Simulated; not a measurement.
# Li2O (111) on Mg(0001): work function and capacitance, part 2 of 6

Aim: how a film of Li2O (111) changes the work function of Mg(0001), and how thick it looks to a field.

Plane-wave DFT, PBE-D3(BJ), built-in PAW.

So far, work function, upper face (eV): step 2 (the bare metal) 3.77.

**3. Film on the metal, relaxed, 7 atoms, units 1**

System of this step: 1 unit of Li2O (111) on Mg(0001). The cell holds 7 atoms: 4 Mg, 2 Li and 1 O. Its edges and angles: a = 3.267 Å, b = 3.267 Å, c = 29.869 Å, α = 90.0°, β = 90.0°, γ = 120.0°. Regions: metal, 4 atoms (4 Mg); film, 3 atoms (2 Li and 1 O). Vacuum lies along c.

The structure is relaxed first, because levels and dipoles at a surface follow the positions of the outer atoms.

Contents of input.yaml:

```yaml
crystal:
  lattice:
    - [3.26683333, 0.0, 0.0]
    - [-1.63341666, 2.82916065, 0.0]
    - [0.0, 0.0, 29.8687185096]
  atoms:
    - { symbol: Mg, position: [0.33333333, 0.66666667, 0.3013185851] }
    - { symbol: Mg, position: [0.0, 0.0, 0.3873678006] }
    - { symbol: Mg, position: [0.33333333, 0.66666667, 0.4734170161] }
    - { symbol: Mg, position: [0.0, 0.0, 0.5594662316] }
    - { symbol: Li, position: [0.0, 0.0, 0.6540300476] }
    - { symbol: O, position: [0.66666666, 0.33333334, 0.6763557312] }
    - { symbol: Li, position: [0.33333333, 0.66666667, 0.6986814149] }
kpoints:
  mp_grid: { grid: [12, 12, 1] }
hamiltonian:
  xc: pbe
  dispersion: d3bj
scf:
  occupations: { method: fermi_dirac, width: 0.1 }
  convergence: { dr2_threshold: 1.0e-09 }
efield:
  axis: 3
  dipole_correction: true
  ramp_position: 0.97
  ramp_width: 0.06
relax:
  f_tol: 0.005
  max_steps: 90
  constraints: [{ sites: [0, 1] }]
output:
  write_potential: true
  write_density: true
  volumetric_format: npy
```

Started as:

```sh
$ dft run input.yaml --threads 4 --pin off --max-ram 8192MiB --backend cpu --events-out ev --progress --plain --runs-dir out
```

Numbers of over 12 decimals in the logs are rounded to 6 here.

Output:

```text
[...]
Crystal: 7 atoms, lattice volume = 276.059 Å³
Basis set: ecut = 420 eV, 5511 PW (Γ), exchange–correlation on 48×48×400 points (8 copies of the dense FFT grid, shifted against one another)
Bands: 33, of which v1, the nominal top of the filled ones, is band 26 counted from 1 (25 counted from 0)
Symmetry: 6 space group operations
[...]
k-points: 19 of 144 (time reversal used)
[...]
SCF iter   1: F=—  HF=-8675.096576 eV  |F-HF|=—  |Δ(HF+E_count)|=         —  Δρ=1.32e-3  dr2=1.35e-1  ethr=1.77e-3  p=0.056 e·Å  D=3.67e-2 V/Å  ΔV_dip=-1.10 eV  dr2_dipole=3.56e-2  V_vac-E_F(+/−)=2.62/3.71 eV  ⟨swp⟩=9.9  Hψ=3291  notcnv=0
[...]
SCF iter   9: F=-8675.092523 eV  HF=-8675.092523 eV  |F-HF|=2.91e-10  |Δ(HF+E_count)|=   8.10e-9  Δρ=1.85e-7  dr2=2.51e-10  ethr=1.92e-12  p=0.050 e·Å  D=3.31e-2 V/Å  ΔV_dip=-0.99 eV  dr2_dipole=1.45e-11  V_vac-E_F(+/−)=2.77/3.76 eV  ⟨swp⟩=7.6  Hψ=3070  notcnv=0
SCF 1 converged in 9 iterations: F = -8675.092523 eV  dr2 = 2.51e-10
[...]
relax step   1: F+E_penalty+E_count = -8675.09252269 eV  Δ(F+E_penalty+E_count) = +0.000e0 eV  max|allowed force component| = 3.548e-1 eV/Å  Δτ_max = 0.0000 Å  (9 SCF iters, accepted)
[...]
SCF iter  10: F=-8675.140635 eV  HF=-8675.140635 eV  |F-HF|=9.50e-10  |Δ(HF+E_count)|=  1.49e-10  Δρ=1.19e-7  dr2=3.77e-11  ethr=1.92e-12  p=0.033 e·Å  D=2.17e-2 V/Å  ΔV_dip=-0.65 eV  dr2_dipole=1.83e-12  V_vac-E_F(+/−)=3.11/3.76 eV  ⟨swp⟩=7.5  Hψ=3027  notcnv=0
SCF 2 converged in 10 iterations: F = -8675.140635 eV  dr2 = 3.77e-11
[...]
relax step   2: F+E_penalty+E_count = -8675.14063529 eV  Δ(F+E_penalty+E_count) = -4.811e-2 eV  max|allowed force component| = 1.101e-1 eV/Å  Δτ_max = 0.1480 Å  (10 SCF iters, accepted)
SCF iter   1: F=—  HF=-8675.154627 eV  |F-HF|=—  |Δ(HF+E_count)|=         —  Δρ=1.94e-3  dr2=4.94e-2  ethr=7.32e-4  p=0.033 e·Å  D=2.17e-2 V/Å  ΔV_dip=-0.65 eV  dr2_dipole=3.25e-4  V_vac-E_F(+/−)=3.10/3.75 eV  ⟨swp⟩=2.8  Hψ=1210  notcnv=0  defer=3
[...]
SCF iter   9: F=-8675.143432 eV  HF=-8675.143432 eV  |F-HF|=1.46e-11  |Δ(HF+E_count)|=   1.49e-9  Δρ=6.67e-8  dr2=6.82e-12  ethr=1.92e-12  p=0.029 e·Å  D=1.91e-2 V/Å  ΔV_dip=-0.57 eV  dr2_dipole=1.67e-14  V_vac-E_F(+/−)=3.19/3.76 eV  ⟨swp⟩=7.2  Hψ=3039  notcnv=0
SCF 3 converged in 9 iterations: F = -8675.143432 eV  dr2 = 6.82e-12
relax step   3: F+E_penalty+E_count = -8675.14343174 eV  Δ(F+E_penalty+E_count) = -2.796e-3 eV  max|allowed force component| = 3.455e-2 eV/Å  Δτ_max = 0.0589 Å  (9 SCF iters, accepted)
[...]
relax step   4: F+E_penalty+E_count = -8675.14378008 eV  Δ(F+E_penalty+E_count) = -3.483e-4 eV  max|allowed force component| = 3.560e-3 eV/Å  Δτ_max = 0.0221 Å  (8 SCF iters, accepted)
[...]
relax step   5: F+E_penalty+E_count = -8675.14383138 eV  Δ(F+E_penalty+E_count) = -5.129e-5 eV  max|allowed force component| = 3.464e-3 eV/Å  Δτ_max = 0.0151 Å  (8 SCF iters, accepted)
SCF iter   1: F=—  HF=-8675.144075 eV  |F-HF|=—  |Δ(HF+E_count)|=         —  Δρ=2.24e-4  dr2=5.67e-4  ethr=1.13e-5  p=0.029 e·Å  D=1.88e-2 V/Å  ΔV_dip=-0.56 eV  dr2_dipole=1.09e-6  V_vac-E_F(+/−)=3.20/3.76 eV  ⟨swp⟩=2.1  Hψ=1140  notcnv=0  defer=4
[...]
SCF iter   7: F=-8675.143838 eV  HF=-8675.143838 eV  |F-HF|=6.73e-11  |Δ(HF+E_count)|=   5.05e-9  Δρ=1.75e-7  dr2=1.32e-10  ethr=1.92e-12  p=0.029 e·Å  D=1.87e-2 V/Å  ΔV_dip=-0.56 eV  dr2_dipole=2.67e-12  V_vac-E_F(+/−)=3.20/3.76 eV  ⟨swp⟩=8.0  Hψ=3122  notcnv=0
SCF 6 converged in 7 iterations: F = -8675.143838 eV  dr2 = 1.32e-10
relax step   6: F+E_penalty+E_count = -8675.14383789 eV  Δ(F+E_penalty+E_count) = -6.511e-6 eV  max|allowed force component| = 1.415e-3 eV/Å  Δτ_max = 0.0061 Å  (7 SCF iters, accepted)
NSCF: frozen V_eff on 19 k-points
[...]
SCF converged after 7 iterations
Free energy (F): -8675.143838 eV
[...]
Internal energy: -8675.066354 eV  (E = F + TS)
E sigma→0 (E₀):  -8675.105096 eV
Entropy (-TS):   -0.077484 eV (-11.069 meV/atom)
Fermi energy:    0.255868 eV
Dipole field:    D = 0.018731 V/Å  (p = 0.028576 e·Å, saw-weighted, corrected)
Work function:   Φ+ = 3.2008 eV   Φ− = 3.7603 eV
[...]
--- Forces (eV/Å), atoms counted from 1 ---
  atom   1  Mg     0.00000000    -0.00000000     0.03145178
  atom   2  Mg    -0.00000000     0.00000000    -0.03175196
  atom   3  Mg     0.00000000    -0.00000000     0.00025875
  atom   4  Mg    -0.00000000     0.00000000    -0.00007062
  atom   5  Li    -0.00000000     0.00000000    -0.00111627
  atom   6  O      0.00000000    -0.00000000    -0.00018010
  atom   7  Li     0.00000000    -0.00000000     0.00141475
  max |Σ_I F_I| component: 6.34e-6 eV/Å
--- Band table (eV; the first three rows and the last of 19) ---
  k-point 0: bands = [... 22 lower, -2.5010, -1.7014, -0.6632, -0.6632, -0.4560, 1.6861, 2.5386, 3.4285, ... 3 higher]
  k-point 1: bands = [... 22 lower, -2.3931, -1.6313, -0.8115, -0.7171, -0.3392, 1.8111, 2.6556, 3.5462, ... 3 higher]
  k-point 2: bands = [... 22 lower, -2.0980, -1.4303, -1.1495, -0.8595, -0.0017, 2.1730, 3.0004, 3.8908, ... 3 higher]
  k-point 18: bands = [... 22 lower, -0.2422, -0.2268, -0.1589, 0.5009, 0.5256, 0.6002, 1.8035, 2.1697, ... 3 higher]
--- Relaxed structure (6 steps of the walk, 6 accepted, 0 SCFs on fresh bases) ---
  F+E_penalty+E_count = -8675.14383789 eV   max|allowed force component| = 1.415e-3 eV/Å
  atoms:
    - { symbol: Mg, position: [0.333333, 0.666667, 0.301319] }
    - { symbol: Mg, position: [-3.1720658023686026e-17, 2.03918516752818e-17, 0.387368] }
    - { symbol: Mg, position: [0.333333, 0.666667, 0.471162] }
    - { symbol: Mg, position: [-3.047899196575169e-17, 2.0391851676548813e-17, 0.555797] }
    - { symbol: Li, position: [-3.45449739616471e-17, 2.0391851672400064e-17, 0.662377] }
    - { symbol: O, position: [0.666667, 0.333333, 0.683998] }
    - { symbol: Li, position: [0.333333, 0.666667, 0.704279] }
```

It took 19 s on 4 threads of Arm Neoverse V1, shared host; peak memory 0.59 GiB.

Step by step:

```tsv
step	energy less that of the first step (eV)	largest force component (eV/Å)
1	0.0000	0.3548
2	-0.0481	0.1101
3	-0.0509	0.0346
4	-0.0513	0.0036
5	-0.0513	0.0035
6	-0.0513	0.0014
```

Forces are held to the 6 operations that the run works with; a distortion that breaks them can't arise in this run.

The atoms that moved most (Å):

```tsv
atom	dx	dy	dz	length
Li5	0.000	0.000	0.249	0.249
O6	0.000	0.000	0.228	0.228
Li7	0.000	0.000	0.167	0.167
Mg4	0.000	0.000	-0.110	0.110
Mg3	0.000	0.000	-0.067	0.067
```

Numbers from this step:

```yaml
energy_at_zero_smearing: -8675.1051 eV
work_function_upper_face: 3.201 eV
work_function_lower_face: 3.760 eV
dipole_along_the_normal: 0.02858 e·Å
step_between_the_vacuum_levels: -0.5595 eV
```

Running mean over 2.57 and then 2.667 Å of the planar mean; the ramp of the sawtooth is left out. Table of electron's electrostatic potential energy less the Fermi level by z:

z (Å), electron's electrostatic potential energy less the Fermi level (eV) and a bar from the least value:
```
      3.5       3.76 ##############################
      4.0       3.75 ##############################
      4.5       3.74 ##############################
      5.0       3.71 ##############################
      5.5       3.61 #############################
      6.0       3.35 ############################
      6.5       2.70 ##########################
      7.0       1.59 ######################
      7.5       0.24 ################
      8.0      -1.13 ###########
      8.5      -2.38 ######
      9.0      -3.33 ###
      9.5      -3.77 #
     10.0      -3.89 
     10.5      -3.90 
     11.0      -3.90 
     11.5      -3.95 
     12.0      -4.00 
     12.5      -4.02 
     13.0      -4.02 
     13.5      -4.02 
     14.0      -4.02 
     14.5      -4.00 
     15.0      -4.00 
     15.5      -3.99 
     16.0      -3.91 
     16.5      -3.54 ##
     17.0      -2.74 #####
     17.5      -1.78 #########
     18.0      -0.99 ############
     18.5      -0.52 ##############
     19.0      -0.41 ##############
     19.5      -0.73 #############
     20.0      -1.23 ###########
     20.5      -1.38 ##########
     21.0      -0.97 ############
     21.5      -0.14 ###############
     22.0       0.86 ###################
     22.5       1.81 ######################
     23.0       2.54 #########################
     23.5       2.96 ###########################
     24.0       3.13 ############################
     24.5       3.18 ############################
     25.0       3.19 ############################
     25.5       3.20 ############################
     26.0       3.20 ############################
     26.5       3.20 ############################
```

The relaxation took 6 steps and lowered the energy by 0.051 eV; the largest force on the free atoms ends at 0.0014 eV/Å.

The work function is now 3.20 eV, -0.57 eV from the bare metal.

**4. Single point, 7 atoms, units 1, field 0.1 V/Å**

A sawtooth potential applies the field, turning back in the middle of the vacuum. With the dipole correction the typed value is the field outside the slab. The induced dipole is small, so the SCF threshold is tight.

Contents of input.yaml:

```yaml
crystal:
  lattice:
    - [3.2668333279, -2.9e-09, 0.0]
    - [-1.6334166614, 2.8291606533, 0.0]
    - [0.0, 0.0, 29.8687185096]
  atoms:
    - { symbol: Mg, position: [0.3333333333, 0.6666666667, 0.3013185851] }
    - { symbol: Mg, position: [0.0, 0.0, 0.3873678006] }
    - { symbol: Mg, position: [0.3333333333, 0.6666666667, 0.4711619959] }
    - { symbol: Mg, position: [0.0, 0.0, 0.5557965683] }
    - { symbol: Li, position: [0.0, 0.0, 0.6623771298] }
    - { symbol: O, position: [0.6666666667, 0.3333333333, 0.6839980073] }
    - { symbol: Li, position: [0.3333333333, 0.6666666667, 0.704279423] }
kpoints:
  mp_grid: { grid: [12, 12, 1] }
hamiltonian:
  xc: pbe
  dispersion: d3bj
scf:
  occupations: { method: fermi_dirac, width: 0.1 }
  convergence: { dr2_threshold: 1.0e-10 }
efield:
  axis: 3
  dipole_correction: true
  ramp_position: 0.97
  ramp_width: 0.06
  amplitude: 0.1
output:
  write_potential: true
  write_density: true
  volumetric_format: npy
```

Output:

```text
[...]
Crystal: 7 atoms, lattice volume = 276.059 Å³
Basis set: ecut = 420 eV, 5511 PW (Γ)
Bands: 33, of which v1, the nominal top of the filled ones, is band 26 counted from 1 (25 counted from 0)
Symmetry: 6 space group operations
[...]
k-points: 19 of 144 (time reversal used)
[...]
SCF iter   1: F=—  HF=-8680.455237 eV  |F-HF|=—  |Δ(HF+E_count)|=         —  Δρ=5.68e-2  dr2=3.59e1  ethr=3.10e-3  p=0.077 e·Å  D=5.04e-2 V/Å  ΔV_dip=-1.51 eV  dr2_dipole=1.37e1  V_vac-E_F(+/−)=5.75/4.51 eV  ⟨swp⟩=9.9  Hψ=3408  notcnv=0
[...]
SCF iter  13: F=-8675.150410 eV  HF=-8675.150410 eV  |F-HF|=7.28e-12  |Δ(HF+E_count)|=  2.18e-11  Δρ=5.27e-8  dr2=9.90e-12  ethr=1.00e-12  p=0.102 e·Å  D=6.70e-2 V/Å  ΔV_dip=-2.00 eV  dr2_dipole=6.37e-14  V_vac-E_F(+/−)=3.89/3.15 eV  ⟨swp⟩=6.3  Hψ=2132  notcnv=0
SCF 1 converged in 13 iterations: F = -8675.150410 eV  dr2 = 9.90e-12
[...]
SCF converged after 13 iterations
Free energy (F): -8675.150410 eV
[...]
Internal energy: -8675.072807 eV  (E = F + TS)
E sigma→0 (E₀):  -8675.111609 eV
Entropy (-TS):   -0.077602 eV (-11.086 meV/atom)
Fermi energy:    0.214467 eV
Dipole field:    D = 0.066979 V/Å  (p = 0.102183 e·Å, saw-weighted, corrected)
Work function:   not extracted (applied field tilts the vacuum); planar V_es + V_field profile in the machine report
[...]
--- Band table (eV; the first three rows and the last of 19) ---
  k-point 0: bands = [... 22 lower, -2.5315, -1.7095, -0.6560, -0.6560, -0.4941, 1.6414, 2.6582, 3.2764, ... 3 higher]
  k-point 1: bands = [... 22 lower, -2.4218, -1.6406, -0.8047, -0.7098, -0.3776, 1.7653, 2.7785, 3.3934, ... 3 higher]
  k-point 2: bands = [... 22 lower, -2.1190, -1.4441, -1.1443, -0.8522, -0.0425, 2.1248, 3.1310, 3.7391, ... 3 higher]
  k-point 18: bands = [... 22 lower, -0.2836, -0.2683, -0.2002, 0.4600, 0.4834, 0.5588, 1.7618, 2.1300, ... 3 higher]
```

Elapsed: 6.4 s, on 4 threads; peak memory 0.59 GiB.

The column dr2 measures how far the density is from self-consistency, as an energy; F and HF (Harris–Foulkes) agree once it is small.

This step gave:

```yaml
energy_at_zero_smearing: -8675.1116 eV
dipole_along_the_normal: 0.1022 e·Å
```

The dipole is 0.102 e·Å.

**5. Single point, 7 atoms, units 1, field -0.1 V/Å**

input.yaml, as its differences from that of step 4:

```diff
@@ -26,3 +26,3 @@
   ramp_width: 0.06
-  amplitude: 0.1
+  amplitude: -0.1
 output:
```

Output:

```text
[...]
Crystal: 7 atoms, lattice volume = 276.059 Å³
Basis set: ecut = 420 eV, 5511 PW (Γ)
Bands: 33, of which v1, the nominal top of the filled ones, is band 26 counted from 1 (25 counted from 0)
Symmetry: 6 space group operations
[...]
k-points: 19 of 144 (time reversal used)
[...]
SCF iter   1: F=—  HF=-8680.451650 eV  |F-HF|=—  |Δ(HF+E_count)|=         —  Δρ=5.68e-2  dr2=3.72e1  ethr=3.10e-3  p=-0.077 e·Å  D=-5.05e-2 V/Å  ΔV_dip=1.51 eV  dr2_dipole=1.47e1  V_vac-E_F(+/−)=4.55/5.79 eV  ⟨swp⟩=10.3  Hψ=3456  notcnv=0
[...]
SCF iter  13: F=-8675.144695 eV  HF=-8675.144695 eV  |F-HF|=1.09e-11  |Δ(HF+E_count)|=  5.46e-11  Δρ=5.07e-8  dr2=1.21e-11  ethr=1.00e-12  p=-0.045 e·Å  D=-2.95e-2 V/Å  ΔV_dip=0.88 eV  dr2_dipole=5.67e-13  V_vac-E_F(+/−)=2.45/4.32 eV  ⟨swp⟩=7.5  Hψ=2352  notcnv=0
SCF 1 converged in 13 iterations: F = -8675.144695 eV  dr2 = 1.21e-11
[...]
SCF converged after 13 iterations
Free energy (F): -8675.144695 eV
[...]
Internal energy: -8675.067320 eV  (E = F + TS)
E sigma→0 (E₀):  -8675.106007 eV
Entropy (-TS):   -0.077375 eV (-11.054 meV/atom)
Fermi energy:    0.295596 eV
Dipole field:    D = -0.029498 V/Å  (p = -0.045002 e·Å, saw-weighted, corrected)
Work function:   not extracted (applied field tilts the vacuum); planar V_es + V_field profile in the machine report
[...]
--- Band table (eV; the first three rows and the last of 19) ---
  k-point 0: bands = [... 22 lower, -2.4737, -1.6952, -0.6734, -0.6734, -0.4196, 1.7187, 2.3915, 3.4075, ... 3 higher]
  k-point 1: bands = [... 22 lower, -2.3678, -1.6235, -0.8213, -0.7272, -0.3023, 1.8453, 2.5064, 3.5373, ... 3 higher]
  k-point 2: bands = [... 22 lower, -2.0811, -1.4178, -1.1570, -0.8697, 0.0374, 2.2113, 2.8470, 3.9207, ... 3 higher]
  k-point 18: bands = [... 22 lower, -0.2024, -0.1871, -0.1193, 0.5402, 0.5660, 0.6399, 1.8437, 2.2078, ... 3 higher]
```

Run time: 6.5 s. Hardware: 4 threads; peak memory 0.59 GiB.

This step gave:

* energy at zero smearing: -8675.1060 eV
* dipole along the normal: -0.04500 e·Å

The dipole is -0.0450 e·Å.

**6. Response with the atoms held**

This step: plane-wave DFT, PBE-D3(BJ), built-in PAW; a film on a metal in a field, atoms held.

The two fields give this film's response with the atoms held: the electronic part.

This step gave:

```yaml
equivalent_conductor_thickness_p_eps_0ae: 14.41 Å
distance_between_the_outer_atoms: 12.04 Å
vacuum_equivalent_thickness: -0.4151 Å
film_thickness: 4.435 Å
```

Local field over the applied field, running mean. From the potentials at -0.1 and 0.1 V/Å; running mean over 2.57 and then 2.667 Å. Table of local field over applied field by z:

```tsv
z (Å)	local field over applied field
5	0.939
6	0.794
7	0.531
8	0.241
9	0.0568
10	-3.2e-4
11	-0.00130
12	3.0e-4
13	-1.5e-4
14	2.6e-4
15	-0.00171
16	0.0114
17	0.0633
18	0.132
19	0.159
20	0.170
21	0.284
22	0.531
23	0.783
24	0.934
25	0.985
```

The induced electron density oscillates, so the rows of the table below give means over windows of 1 Å about each position, cut where the curve ends. Its maxima inside the range that stand out by 2 % of the span (Å: e/Å³ per V/Å): 7.5: 0.00327, 10.5: 3.8e-4, 13.4: 1.1e-4, 16.1: 4.2e-4, 19.4: 0.00167, 20.6: 9.7e-4. Its minima: 9.1: -7.3e-4, 11.6: -1.9e-4, 14.9: -2.1e-4, 17.6: -0.00164, 20.2: -8.7e-4, 21.5: -0.00327.

Electrons, planar mean, per unit field. Induced electron density against z; means over each step:

```tsv
z (Å)	induced electron density (e/Å³ per V/Å)
5	1.9e-4
6	8.5e-4
7	0.00253
8	0.00231
9	-4.7e-4
10	5.6e-5
11	8.2e-5
12	-1.3e-4
13	8.3e-5
14	2.8e-5
15	-1.5e-4
16	2.9e-4
17	-5.6e-4
18	-0.00124
19	8.8e-4
20	3.4e-4
21	-0.00131
22	-0.00264
23	-9.3e-4
24	-2.1e-4
25	-3.8e-5
```

By hand: between -0.1 and 0.1 V/Å the dipole changes by 0.1472 e·Å, a slope of 0.7359 e·Å²/V. A perfect conductor of thickness t has p = ε₀AEt, so t = 180.95 × 0.7359 / 9.242 = 14.41 Å (e/ε₀ = 180.95 V·Å, A in Å²).

From the metal's top layer to the film's top atom it is 4.4 Å, gap included. Seen from far outside, the potential is that of a bare conductor whose surface lies 0.42 Å over the top atom: the vacuum-equivalent thickness, -0.42 Å.

[end of part 2 of 6]

[Logs are printed without paths, hosts, clocks, repeated set-up lines and the standing remarks that a program may print on its own settings, such as how far it seeks lower states.]

[Hosts, paths, dates, database ids (printed as entryN), source tags and the programs' standing remarks are cut or masked in the printed files.]

[Maps of the electrostatic potential energy from the program leave out the sawtooth potential of an applied field or a dipole correction, so their vacuum need not be flat; planar profiles and work functions include it.]
